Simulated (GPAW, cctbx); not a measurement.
# By hand: from a DFT structure factor to an extinction distance in (GaN)1(AlN)1

(GaN)1(AlN)1, P-4m2 (no. 115), a = 3.1872 Å, b = 3.1872 Å, c = 4.5026 Å, α = 90.00°, β = 90.00°, γ = 90.00°.

```
atom  mult.    x    y       z
 Ga1      1    0    0       0
 Al1      1  1/2  1/2     1/2
  N1      2  1/2    0  0.2650
```

The cell is a (GaN)1(AlN)1 superlattice along [001] of the zinc-blende type, started at the mean lattice constant and relaxed freely, with no substrate.

A DFT run (GPAW, PBE, 550 eV, 8×8×6 k-points (along the axes of the calculation cell), Fermi–Dirac width 0.05 eV) gives the static X-ray structure factor of 001 as 16.028 e for the conventional cell; superposed free atoms give 16.175 e. **Problem.** Find the Fourier component V of the crystal potential and the two-beam extinction distance at 80 kV in both cases.

**1. Geometry**

The cell volume is Ω = 45.74 Å³ and d(001) = 4.5026 Å, so g = 1/d = 0.2221 Å⁻¹.

**2. The nuclei**

Electrons feel nuclei as well as electrons, so the nuclear charges are summed with the same phases.

Phase sums Σ exp(2πi h·x), turned so that the total is real and positive: Ga +1.000, Al -1.000, N -0.189. Then F_Z = 31 × (+1.000) + 13 × (-1.000) + 7 × (-0.189) = 16.68 e. The electron term has the same sign for this reflection.

**3. Mott–Bethe**

Poisson's equation, term by term, gives V = (e/4πε₀)(F_Z − F)/(πΩg²), with e/4πε₀ = 14.3996 V Å.

The prefactor is 14.3996 × 4.5026²/(π × 45.74) = 2.03164 V per electron. Free atoms: (16.68 − 16.175) × 2.03164 = 1.027 V. Crystal: (16.68 − 16.028) × 2.03164 = 1.325 V. F changes by -0.91 % and V by +29.1 %: the same 0.15 e is measured against F_Z − F = 0.5 e in place of F = 16.2 e.

**4. Extinction distance**

In the two-beam case ξ = 1/(λU) with U = 2γm₀eV/h², that is ξ = 150.41 V Å²/(γλV).

At 80 kV, λ = 0.04176 Å and γ = 1.1566. Free atoms: ξ = 3034 Å. Crystal: ξ = 2350 Å. The thickness fringes go as sin²(πt/ξ), so the two patterns slip by a quarter of a period when t|1/ξ₁ − 1/ξ₀| = 1/4, at t ≈ 261 nm. Thermal motion, absorption and many-beam coupling, left out here, change a real pattern.

**5. Answer**

V(001) is 1.33 V against 1.03 V, and ξ is 2350 against 3034 Å. Limits: static atoms, two beams.

What the underlying runs cost (AlGaN2), on shared hosts:

| program | run | level | atoms | k-mesh | cutoff | hardware | wall time |
| --- | --- | --- | --- | --- | --- | --- | --- |
| GPAW | relaxation | PBE | 4 | 7×7×5 | 900 eV | 4 MPI ranks of Intel Xeon 6975P-C (Granite Rapids) | 22 s |
| GPAW | SCF and density | PBE | 4 | 8×8×6 | 550 eV | 4 MPI ranks of Intel Xeon 6975P-C (Granite Rapids) | 5.7 s |
| cctbx | structure factors | – | – | – | – | 1 thread of Intel Xeon 6975P-C (Granite Rapids) | 0.19 s |

Each time is that of one step. Some steps read the files of earlier runs, which need not all be listed here.

[Outputs are excerpts: Python notices, other lines and further rows are left out; steps that failed or that the build refused (PBEsol, TPSS) are not shown.]

[Logs are printed without paths, hosts, clocks, repeated set-up lines and the standing remarks that a program may print on its own settings, such as how far it seeks lower states.]
